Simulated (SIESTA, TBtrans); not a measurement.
# 5 atomic layers of AlP(001), P-terminated, between Pt(100) leads (relaxed at zero bias, lead layers held): electron transport, part 2 of 3

Aim: how much does the transmission of 5 atomic layers of AlP(001), P-terminated, between Pt(100) leads (relaxed at zero bias, lead layers held) hang on the level of theory, and what does each level cost? The current runs along the third cell vector; the first and last atoms are layers of the leads.

SIESTA 5.4.2 and TBtrans 5.4.2; PBE, numerical atomic orbitals (DZP), PseudoDojo norm-conserving files converted to PSML; other levels are named step by step (the session's first sound run).

So far. Step 2 (Relaxing the channel): The path lists 4 of the run's 5 geometries; the energy of the last one is missing from the table. From the first geometry to the last the energy changes by -0.353 eV. Step 3 (Bulk run of the lead): SIESTA lists orbital radii in bohr. The longest on the lead's atoms, 6.39 bohr, is 3.38 Å, so two such orbitals overlap up to 6.77 Å; the nearest atoms of layers two apart are 10.12 Å apart.

### 4. Self-consistent junction, 0 V, case PBE, DZP, periodic

This step: PBE, numerical atomic orbitals (DZP), PseudoDojo norm-conserving files converted to PSML; periodic run of the junction (SIESTA 5.4.2).

System of this step: 5 atomic layers of AlP(001), P-terminated, between Pt(100) leads as built, then relaxed. The cell holds 31 atoms: 26 Pt, 3 P and 2 Al. Its edges and angles: a = 3.970 Å, b = 3.970 Å, c = 32.308 Å, α = 90.0°, β = 90.0°, γ = 90.0°. Regions: left electrode layer, 8 atoms (8 Pt); scattering region, 15 atoms (10 Pt, 3 P and 2 Al); right electrode layer, 8 atoms (8 Pt). The structure's axis is c.

The junction runs as a periodic cell, and its Hamiltonian is saved for the transmission.

DEV.fdf reads:

```
SystemLabel DEV
NumberOfAtoms 31
NumberOfSpecies 3
%block ChemicalSpeciesLabel
  1 78 Pt
  2 15 P
  3 13 Al
%endblock ChemicalSpeciesLabel
LatticeConstant 1.0 Ang
%block LatticeVectors
  3.970000 0.000000 0.000000
  0.000000 3.970000 0.000000
  0.000000 0.000000 32.308392
%endblock LatticeVectors
AtomicCoordinatesFormat Ang
%block AtomicCoordinatesAndAtomicSpecies
  0.000000 0.000000 0.992500 1
  1.985000 1.985000 0.992500 1
  1.985000 0.000000 2.977500 1
  0.000000 1.985000 2.977500 1
  0.000000 0.000000 4.962500 1
  1.985000 1.985000 4.962500 1
  1.985000 0.000000 6.947500 1
  0.000000 1.985000 6.947500 1
  0.000000 -0.000000 8.958682 1
  1.985000 1.985000 8.899819 1
  1.985000 0.000000 10.963438 1
  0.000000 1.985000 11.027878 1
  0.000000 -0.000000 12.376457 2
  1.985000 0.000000 13.790638 3
  1.985000 1.985000 15.161599 2
  0.000000 1.985000 16.532187 3
  0.000000 0.000000 17.947472 2
  1.985000 0.000000 19.295372 1
  -0.000000 1.985000 19.359198 1
  0.000000 0.000000 21.368843 1
  1.985000 1.985000 21.430544 1
  1.985000 0.000000 23.395348 1
  0.000000 1.985000 23.381078 1
  0.000000 0.000000 25.360892 1
  1.985000 1.985000 25.360892 1
  1.985000 0.000000 27.345892 1
  0.000000 1.985000 27.345892 1
  0.000000 0.000000 29.330892 1
  1.985000 1.985000 29.330892 1
  1.985000 0.000000 31.315892 1
  0.000000 1.985000 31.315892 1
%endblock AtomicCoordinatesAndAtomicSpecies
XC.Functional GGA
XC.Authors PBE
PAO.BasisSize DZP
PAO.EnergyShift 0.01 Ry
PAO.SplitNorm 0.15
Mesh.Cutoff 300 Ry
ElectronicTemperature 300 K
Spin non-polarized
MaxSCFIterations 200
SCF.MustConverge true
SCF.DM.Tolerance 0.0001
SCF.H.Tolerance 0.001 eV
SCF.Mixer.Method Pulay
SCF.Mixer.Weight 0.05
SCF.Mixer.History 10
WriteMullikenPop 1
%block kgrid.MonkhorstPack
  8 0 0 0.0
  0 8 0 0.0
  0 0 2 0.0
%endblock kgrid.MonkhorstPack
%block TS.Elecs
  Left
  Right
%endblock TS.Elecs
%block TS.Elec.Left
  HS ELEC.TSHS
  DM-init bulk
  chemical-potential Left
  semi-inf-direction -A3
  electrode-position 1
  bulk true
  Eta 0.0001 eV
  Out-of-core true
  tbt.Out-of-core false
%endblock TS.Elec.Left
%block TS.Elec.Right
  HS ELEC.TSHS
  DM-init bulk
  chemical-potential Right
  semi-inf-direction +A3
  electrode-position end -1
  bulk true
  Eta 0.0001 eV
  Out-of-core true
  tbt.Out-of-core false
%endblock TS.Elec.Right
%block TS.ChemPots
  Left
  Right
%endblock TS.ChemPots
%block TS.ChemPot.Left
  mu V/2
  contour.eq
    begin
      C-Left
      T-Left
    end
%endblock TS.ChemPot.Left
%block TS.Contour.C-Left
  part circle
  from -120.0 eV + V/2 to -10 kT + V/2
  points 40
  method g-legendre
%endblock TS.Contour.C-Left
%block TS.Contour.T-Left
  part tail
  from prev to inf
  points 10
  method g-fermi
%endblock TS.Contour.T-Left
%block TS.ChemPot.Right
  mu -V/2
  contour.eq
    begin
      C-Right
      T-Right
    end
%endblock TS.ChemPot.Right
%block TS.Contour.C-Right
  part circle
  from -120.0 eV - V/2 to -10 kT - V/2
  points 40
  method g-legendre
%endblock TS.Contour.C-Right
%block TS.Contour.T-Right
  part tail
  from prev to inf
  points 10
  method g-fermi
%endblock TS.Contour.T-Right
TS.Elecs.Neglect.Principal true
TS.Contours.Eq.Pole 2.5 eV
%block TS.Contours.nEq
  neq
%endblock TS.Contours.nEq
%block TS.Contour.nEq.neq
  part line
  from -|V|/2 - 5 kT to |V|/2 + 5 kT
  delta 0.02 eV
  method mid-rule
%endblock TS.Contour.nEq.neq
Diag.ParallelOverK true
SaveElectrostaticPotential true
DM.UseSaveDM true
SolutionMethod diagon
TS.HS.Save true
```

The run is started by

```
$ OMP_NUM_THREADS=1 mpirun -n 4 siesta DEV.fdf > periodic.scf0.out
```

Log:

```text
[set-up: chosen lines alone; mixer, timer, moment and ruler lines and repeats of a warning are left out throughout]
                           *  WELCOME TO SIESTA  *
reinit: Reading from file DEV.fdf
reinit: System Label: DEV
Semicore shell(s) with  8 electrons included in the valence for Pt
# WARNING: This information might be incomplete!
siesta: System type = bulk
initatomlists: Number of atoms, orbitals, and projectors:     31   559   922
redata: Spin configuration                          = none
redata: Mesh Cutoff                                 =   300.0000 Ry
redata: Max. number of SCF Iter                     =      200
Total number of electrons:   489.000000
siesta: k-grid: Number of k-points = 77
Attempting to read DM from file... Failed...
InitMesh: MESH = 48 x 48 x 360 = 829440
InitMesh: Mesh cutoff (required, used) =   300.000   343.144 Ry
[...]
iscf     Eharris(eV)        E_KS(eV)     FreeEng(eV)     dDmax    Ef(eV) dHmax(eV)
   scf:    1   -87428.909115   -91185.892702   -91185.983767  1.087784  0.203245296.452483
   scf:    2    66641.033488   -45175.521134   -45175.559375 16.430851  1.288177**********
   scf:    3   -93254.488468   -92821.548807   -92821.622838 16.529169 -0.902711 55.723546
   scf:    4   -91608.570773   -92632.688119   -92632.781451  0.511013 -0.794647133.703364
   scf:    5   -91828.817320   -92649.390352   -92649.476748  0.396675 -0.907848125.213015
   scf:    6   -92930.150670   -92988.326993   -92988.432008  0.228556 -0.939132 43.490148
   scf:    7   -93036.175484   -93017.428993   -93017.527586  0.053023 -0.985923 22.324141
   scf:    8   -91945.107695   -92709.395654   -92709.476205  0.527708 -1.625350107.512983
   scf:    9   -92552.186884   -92634.489680   -92634.562170  0.117723 -1.807570120.615570
   scf:   10   -92762.352095   -92709.829732   -92709.916421  0.127697 -1.922003120.066901
   scf:   11   -93081.662824   -93047.902747   -93048.010204  0.232508 -2.330132 18.973763
   scf:   12   -92994.370948   -93029.499554   -93029.604936  0.084187 -2.314769 32.666239
   scf:   13   -93040.880303   -93053.499880   -93053.605318  0.090085 -2.354672 11.970864
   scf:   14   -93058.407601   -93056.738711   -93056.844630  0.020762 -2.365949  6.211185
   scf:   15   -93057.578655   -93057.868057   -93057.974479  0.022462 -2.389845  1.318380
   scf:   16   -93057.518242   -93057.783191   -93057.890376  0.004951 -2.397520  2.517357
   scf:   17   -93057.723030   -93057.777385   -93057.885008  0.004889 -2.404741  2.940439
   scf:   18   -93057.982262   -93057.906730   -93058.014788  0.008611 -2.412003  1.506367
   scf:   19   -93057.954470   -93057.958147   -93058.065866  0.002376 -2.410807  0.262279
   scf:   20   -93057.944842   -93057.957248   -93058.064801  0.002828 -2.412365  0.608759
   scf:   21   -93057.938448   -93057.960183   -93058.068029  0.003368 -2.423774  0.438940
   scf:   22   -93057.962955   -93057.965658   -93058.073514  0.001656 -2.428941  0.128430
   scf:   23   -93057.965496   -93057.965746   -93058.073679  0.001180 -2.433104  0.053918
   scf:   24   -93057.965796   -93057.965778   -93058.073750  0.000391 -2.434435  0.045009
   scf:   25   -93057.966472   -93057.966160   -93058.074284  0.000844 -2.436422  0.030799
   scf:   26   -93057.966454   -93057.966362   -93058.074661  0.001072 -2.438334  0.025447
   scf:   27   -93057.966321   -93057.966344   -93058.074684  0.000211 -2.438873  0.020564
   scf:   28   -93057.966337   -93057.966342   -93058.074704  0.000182 -2.439256  0.012718
   scf:   29   -93057.966327   -93057.966336   -93058.074711  0.000124 -2.439464  0.010579
   scf:   30   -93057.966349   -93057.966343   -93058.074719  0.000128 -2.439521  0.006407
   scf:   31   -93057.966326   -93057.966336   -93058.074727  0.000300 -2.439976  0.002691
   scf:   32   -93057.966322   -93057.966329   -93058.074728  0.000135 -2.440314  0.001800
   scf:   33   -93057.966327   -93057.966328   -93058.074728  0.000026 -2.440382  0.001443
   scf:   34   -93057.966332   -93057.966330   -93058.074728  0.000012 -2.440383  0.000937
SCF Convergence by DM+H criterion
max |DM_out - DM_in|         :     0.0000119935
max |H_out - H_in|      (eV) :     0.0009372432
SCF cycle converged after 34 iterations
[...]
siesta: E_KS(eV) =           -93057.9663
[...]
Max    0.274476    constrained
[...]
siesta: Final energy (eV):
siesta:  Band Struct. =  -15554.653025
siesta:       Kinetic =   26589.333011
siesta:       Hartree =  107048.452278
siesta:         Edftu =       0.000000
siesta:       Eso     =       0.000000
siesta:    Ext. field =       0.000000
siesta:         Exch. =  -15984.667208
siesta:         Corr. =   -1046.277245
siesta:     Bulk bias =       0.000000
siesta:   Exch.-corr. =  -17030.944453
siesta:  Ion-electron = -243952.705950
siesta:       Ion-ion =   34287.898783
siesta:       Ekinion =       0.000000
siesta: D3 dispersion =       0.000000
siesta:         Total =  -93057.966330
siesta:         Fermi =      -2.440383
siesta: Atomic forces (eV/Ang):
siesta:      1   -0.000000   -0.000000    0.074197
siesta:      2   -0.000000   -0.000000   -0.032889
siesta:      3    0.000000    0.000000   -0.020708
siesta:      4   -0.000000   -0.000000    0.057244
siesta:      5   -0.000000    0.000000   -0.174298
siesta:      6   -0.000000    0.000000    0.148974
siesta:      7   -0.000000   -0.000000   -0.022202
siesta:      8   -0.000000    0.000000   -0.246221
siesta:      9   -0.000000   -0.000000    0.144974
siesta:     10   -0.000000    0.000000    0.059665
siesta:     11    0.000000   -0.000000    0.069866
siesta:     12   -0.000000    0.000000    0.166836
siesta:     13    0.000000   -0.000000    0.010187
siesta:     14   -0.000000    0.000000   -0.007819
siesta:     15   -0.000000   -0.000000   -0.000448
siesta:     16   -0.000000    0.000000    0.012519
siesta:     17    0.000000   -0.000000   -0.011264
siesta:     18   -0.000000   -0.000000   -0.130816
siesta:     19    0.000000   -0.000000   -0.035094
siesta:     20   -0.000000    0.000000   -0.121102
siesta:     21    0.000000    0.000000   -0.051975
siesta:     22   -0.000000   -0.000000    0.017665
siesta:     23   -0.000000    0.000000   -0.048166
siesta:     24    0.000000    0.000000    0.274476
siesta:     25    0.000000    0.000000   -0.045056
siesta:     26    0.000000   -0.000000   -0.067298
siesta:     27   -0.000000    0.000000    0.020359
siesta:     28   -0.000000   -0.000000   -0.068922
siesta:     29   -0.000000    0.000000    0.038977
siesta:     30   -0.000000    0.000000    0.027967
siesta:     31    0.000000    0.000000   -0.017094
siesta: ----------------------------------------
siesta:    Tot   -0.000000   -0.000000    0.022535
[...]
WARNING: BASIS_ENTHALPY and BASIS_HARRIS_ENTHALPY files are deprecated. They will be removed in future releases.
[...]
Mulliken Atomic Populations:
Atom #   charge [q] valence [e]  Species
     1    -0.000704   18.000704  Pt
     2     0.000126   17.999874  Pt
     3     0.000713   17.999287  Pt
     4    -0.000539   18.000539  Pt
     5     0.002683   17.997317  Pt
     6    -0.003675   18.003675  Pt
     7    -0.005674   18.005674  Pt
     8    -0.004538   18.004538  Pt
     9    -0.032683   18.032683  Pt
    10    -0.030640   18.030640  Pt
    11     0.059788   17.940212  Pt
    12     0.018248   17.981752  Pt
    13     0.178799    4.821201  P
    14    -0.419200    3.419200  Al
    15     0.475501    4.524499  P
    16    -0.419045    3.419045  Al
    17     0.177581    4.822419  P
    18     0.017171   17.982829  Pt
    19     0.059786   17.940214  Pt
    20    -0.030775   18.030775  Pt
    21    -0.028175   18.028175  Pt
    22    -0.005457   18.005457  Pt
    23    -0.006248   18.006248  Pt
    24     0.001285   17.998715  Pt
    25    -0.004821   18.004821  Pt
    26     0.000074   17.999926  Pt
    27     0.001466   17.998534  Pt
    28    -0.000506   18.000506  Pt
    29     0.000351   17.999649  Pt
    30    -0.000415   18.000415  Pt
    31    -0.000476   18.000476  Pt
--------------------
 Total    -0.000000
[...]
Job completed
Job completed
```

Wall time 8.5 min (4 MPI ranks of Arm Neoverse V1, shared host); peak memory 1.4 GiB.

This step gave:

| Property | Result |
| --- | --- |
| free energy | -93058.0747 eV |
| Fermi energy | -2.440 eV |
| orbitals | 559 |
| lead step | 0.008275 eV |

This run is periodic; the leads' self-energies come in only at the next step. Counted from each run's Fermi level, the end layer's on-site energies lie 0.0083 eV from those of the bulk electrode, a small step on average.

### 5. Transmission at zero bias, case PBE, DZP, periodic

This step: PBE, numerical atomic orbitals (DZP), PseudoDojo norm-conserving files converted to PSML; Hamiltonian of the periodic cell between leads' self-energies (TBtrans 5.4.2).

T(E) comes from the Green function of the saved Hamiltonian with both leads attached, energy by energy.

TBT.fdf reads:

```
TS.Voltage 0 eV
TBT.HS DEV.TSHS
%block TBT.k
  14 0 0 0.0
  0 14 0 0.0
  0 0 1 0.0
%endblock TBT.k
%block TBT.Contour.line
  from -1.02 eV to 1.02 eV
  delta 0.04 eV
  method mid-rule
%endblock TBT.Contour.line
TBT.T.Bulk true
TBT.DOS.Gf true
TBT.T.Eig 0
TBT.Elecs.Eta 0.0001 eV
%include DEV.fdf
```

The run is started by

```
$ OMP_NUM_THREADS=1 mpirun -n 4 tbtrans TBT.fdf > periodic.tbt0.out
```

Log:

```text
[set-up: chosen lines alone; mixer, timer, moment and ruler lines and repeats of a warning are left out throughout]
                           *  WELCOME TO TBtrans  *
reinit: Reading from file TBT.fdf
reinit: System Label: DEV
tbt: Number of transport k-points = 100
tbt: Electronic temperature (reference)             =  300.0000 K
tbt: No applied bias
tbt:           >> Electrodes <<
tbt: >> Left
tbt:   Chemical shift                               =    0.000000 eV
tbt:   Electronic temperature                       =  300.000000 K
tbt:   Electrode self-energy imaginary Eta          =  0.1000E-03 eV
tbt: >> Right
tbt:   Chemical shift                               =    0.000000 eV
tbt:   Electronic temperature                       =  300.000000 K
tbt:   Electrode self-energy imaginary Eta          =  0.1000E-03 eV
ts:              >> TBtrans contour <<
 Left principal cell is perfect!
 Right principal cell is perfect!
Region (15): [A]-device
  [ 9 -- 23 ]
  [ 1 -- 8 ]
  [ 9 -- 14 ]
  [ 24 -- 31 ]
  [ 16 -- 23 ]
Region (3): [TRI] device region
tbt: [memory] sum of electrode and sparse: 12.640 MB
tbt: Estimated file size of DEV.TBT.nc: 10.944 MB
[...]
Currents (ensure entire Fermi function window):
Left -> Right, V [V] / I [A]:  0.00000     V /  0.00000     A
Left -> Right, V [V] / P [W]:  0.00000     V /  0.00000     W
```

It took 8.2 min on 4 MPI ranks; peak memory 0.23 GiB.

Numbers from this step:

```yaml
transmission_at_the_fermi_level: 0.3769
open_channels_of_the_lead: 4.118
conductance: 0.3829 G₀
conductance_per_area: 1.88e14 S/m²
```

One spin. Transmission against energy, zero at the Fermi level:

| energy (eV) | transmission |
| --- | --- |
| -1.000 | 0.122 |
| -0.960 | 0.129 |
| -0.880 | 0.122 |
| -0.840 | 0.125 |
| -0.800 | 0.126 |
| -0.760 | 0.142 |
| -0.720 | 0.127 |
| -0.680 | 0.111 |
| -0.640 | 0.130 |
| -0.560 | 0.139 |
| -0.520 | 0.137 |
| -0.440 | 0.150 |
| -0.400 | 0.179 |
| -0.360 | 0.212 |
| -0.280 | 0.236 |
| -0.240 | 0.279 |
| -0.200 | 0.302 |
| -0.120 | 0.368 |
| -0.080 | 0.416 |
| -0.040 | 0.350 |
| 0.000 | 0.377 |
| 0.040 | 0.400 |
| 0.080 | 0.435 |
| 0.120 | 0.398 |
| 0.200 | 0.363 |
| 0.240 | 0.363 |
| 0.280 | 0.358 |
| 0.360 | 0.351 |
| 0.400 | 0.287 |
| 0.440 | 0.243 |
| 0.520 | 0.207 |
| 0.560 | 0.216 |
| 0.640 | 0.203 |
| 0.680 | 0.222 |
| 0.720 | 0.237 |
| 0.800 | 0.218 |
| 0.840 | 0.232 |
| 0.880 | 0.213 |
| 0.960 | 0.230 |
| 1.000 | 0.230 |

At the mean Fermi level; k in fractions of b1, b2. Transmission by k, the first 40 of 100 rows:

| k1 | k2 | weight | t |
| --- | --- | --- | --- |
| -0.4286 | 0 | 0.0102 | 0.09924 |
| -0.3571 | 0 | 0.0102 | 0.1172 |
| -0.2857 | 0 | 0.0102 | 0.1834 |
| -0.2143 | 0 | 0.0102 | 0.2831 |
| -0.1429 | 0 | 0.0102 | 0.3518 |
| -0.07143 | 0 | 0.0102 | 0.4488 |
| 0 | 0 | 0.005102 | 0.7589 |
| 0.5 | 0 | 0.005102 | 0.09906 |
| -0.4286 | 0.07143 | 0.0102 | 0.216 |
| -0.3571 | 0.07143 | 0.0102 | 0.2666 |
| -0.2857 | 0.07143 | 0.0102 | 0.4 |
| -0.2143 | 0.07143 | 0.0102 | 0.8931 |
| -0.1429 | 0.07143 | 0.0102 | 0.01614 |
| -0.07143 | 0.07143 | 0.0102 | 0.3547 |
| 0 | 0.07143 | 0.0102 | 0.4388 |
| 0.07143 | 0.07143 | 0.0102 | 0.3547 |
| 0.1429 | 0.07143 | 0.0102 | 0.01614 |
| 0.2143 | 0.07143 | 0.0102 | 0.8931 |
| 0.2857 | 0.07143 | 0.0102 | 0.4 |
| 0.3571 | 0.07143 | 0.0102 | 0.2666 |
| 0.4286 | 0.07143 | 0.0102 | 0.216 |
| 0.5 | 0.07143 | 0.0102 | 0.2051 |
| -0.4286 | 0.1429 | 0.0102 | 0.1473 |
| -0.3571 | 0.1429 | 0.0102 | 0.2138 |
| -0.2857 | 0.1429 | 0.0102 | 0.5878 |
| -0.2143 | 0.1429 | 0.0102 | 0.9693 |
| -0.1429 | 0.1429 | 0.0102 | 0.6674 |
| -0.07143 | 0.1429 | 0.0102 | 0.01477 |
| 0 | 0.1429 | 0.0102 | 0.3274 |
| 0.07143 | 0.1429 | 0.0102 | 0.01477 |
| 0.1429 | 0.1429 | 0.0102 | 0.6674 |
| 0.2143 | 0.1429 | 0.0102 | 0.9693 |
| 0.2857 | 0.1429 | 0.0102 | 0.5878 |
| 0.3571 | 0.1429 | 0.0102 | 0.2138 |
| 0.4286 | 0.1429 | 0.0102 | 0.1473 |
| 0.5 | 0.1429 | 0.0102 | 0.1282 |
| -0.4286 | 0.2143 | 0.0102 | 7.41e-4 |
| -0.3571 | 0.2143 | 0.0102 | 0.1902 |
| -0.2857 | 0.2143 | 0.0102 | 0.7202 |
| -0.2143 | 0.2143 | 0.0102 | 0.9831 |

Mulliken DOS an atom, one spin over height of the atomic layer and energy from the Fermi level.

Values in states/eV, 22 rows by 10 columns, each cell a mean:
```
0.17 0.17 0.15 0.09 0.06 0.09 0.15 0.16 0.15 0.13
0.19 0.19 0.18 0.10 0.07 0.10 0.17 0.19 0.17 0.14
0.20 0.19 0.16 0.09 0.06 0.09 0.16 0.19 0.18 0.17
0.23 0.20 0.16 0.09 0.06 0.09 0.16 0.19 0.21 0.21
0.24 0.20 0.15 0.08 0.06 0.08 0.16 0.20 0.22 0.18
0.23 0.22 0.16 0.08 0.06 0.08 0.16 0.21 0.21 0.16
0.35 0.26 0.19 0.12 0.07 0.12 0.19 0.27 0.28 0.29
0.42 0.33 0.23 0.15 0.08 0.15 0.23 0.33 0.39 0.42
0.54 0.33 0.20 0.14 0.07 0.14 0.20 0.33 0.53 0.57
0.68 0.39 0.19 0.14 0.07 0.14 0.19 0.42 0.61 0.89
1.05 0.48 0.20 0.16 0.08 0.16 0.18 0.44 0.81 1.00
1.12 0.50 0.19 0.15 0.08 0.15 0.18 0.50 0.90 1.20
0.99 0.57 0.17 0.16 0.08 0.16 0.17 0.55 0.90 1.26
0.96 0.50 0.15 0.14 0.07 0.15 0.15 0.50 0.86 1.16
0.96 0.52 0.14 0.13 0.06 0.13 0.14 0.51 0.84 0.97
0.90 0.49 0.13 0.11 0.05 0.11 0.13 0.47 0.80 0.79
0.88 0.45 0.13 0.11 0.05 0.10 0.13 0.42 0.81 0.77
0.94 0.48 0.12 0.09 0.04 0.09 0.12 0.46 0.86 0.79
0.82 0.41 0.11 0.08 0.04 0.08 0.11 0.40 0.75 0.58
0.84 0.45 0.11 0.08 0.04 0.08 0.11 0.46 0.82 0.53
0.80 0.45 0.11 0.07 0.04 0.07 0.11 0.45 0.80 0.57
0.78 0.45 0.12 0.07 0.05 0.07 0.12 0.45 0.76 0.60
```
Columns: height of the atomic layer (Å) from 8.93 to 23.4 (not evenly spaced); rows upwards: energy from the Fermi level (eV) from -1 to 1.

One spin. Open channels of the lead against energy, zero at the Fermi level:

| energy (eV) | open channels of the lead |
| --- | --- |
| -1.000 | 3.94 |
| -0.960 | 3.92 |
| -0.880 | 3.98 |
| -0.840 | 3.83 |
| -0.800 | 3.92 |
| -0.720 | 4.00 |
| -0.680 | 3.92 |
| -0.640 | 4.12 |
| -0.560 | 4.46 |
| -0.520 | 4.26 |
| -0.440 | 4.26 |
| -0.400 | 4.26 |
| -0.360 | 4.38 |
| -0.280 | 4.67 |
| -0.240 | 4.79 |
| -0.200 | 5.02 |
| -0.120 | 4.89 |
| -0.080 | 4.75 |
| -0.040 | 4.44 |
| 0.000 | 4.12 |
| 0.040 | 3.74 |
| 0.080 | 3.53 |
| 0.120 | 3.07 |
| 0.200 | 2.47 |
| 0.240 | 2.45 |
| 0.280 | 2.37 |
| 0.360 | 1.88 |
| 0.400 | 1.86 |
| 0.440 | 1.87 |
| 0.520 | 1.58 |
| 0.560 | 1.58 |
| 0.640 | 1.70 |
| 0.680 | 1.74 |
| 0.720 | 1.78 |
| 0.800 | 1.70 |
| 0.840 | 1.70 |
| 0.880 | 1.70 |
| 0.960 | 1.70 |
| 1.000 | 1.70 |

One spin; device region. Table of density of states, device by energy, zero at the Fermi level; read off at these points:

| energy (eV) | density of states, device (states/eV) |
| --- | --- |
| -1.000 | 5.98 |
| -0.920 | 7.01 |
| -0.800 | 6.34 |
| -0.760 | 6.93 |
| -0.720 | 6.13 |
| -0.600 | 7.90 |
| -0.520 | 7.30 |
| -0.440 | 6.99 |
| -0.320 | 8.36 |
| -0.240 | 8.52 |
| -0.160 | 9.58 |
| -0.080 | 9.63 |
| -0.040 | 7.82 |
| 0.000 | 11.2 |
| 0.040 | 7.98 |
| 0.160 | 6.42 |
| 0.240 | 5.25 |
| 0.320 | 4.83 |
| 0.440 | 3.23 |
| 0.520 | 2.57 |
| 0.600 | 2.64 |
| 0.720 | 2.66 |
| 0.800 | 2.17 |
| 0.920 | 2.10 |
| 1.000 | 2.10 |

The conductance is 0.383 G0. By hand: With G0 = 2e²/h = 77.48 µS, G = 0.383 × 77.48 µS = 29.7 µS, a resistance of 33.7 kΩ a cell. Per area that is a resistance of 0.00531 Ω µm², or 4.82 fΩ m² once the contact resistance of the lead's 4.101 channels (thermal mean) is taken off.

(Part 2 of 3 ends here.)

[Logs are printed without paths, hosts, clocks, repeated set-up lines and the standing remarks that a program may print on its own settings, such as how far it seeks lower states.]

[Hosts, paths, dates, database ids (printed as entryN), source tags and the programs' standing remarks are cut or masked in the printed files.]

[The hand estimate by Mott's formula is printed only where it lies within 25 % of the full integral.]
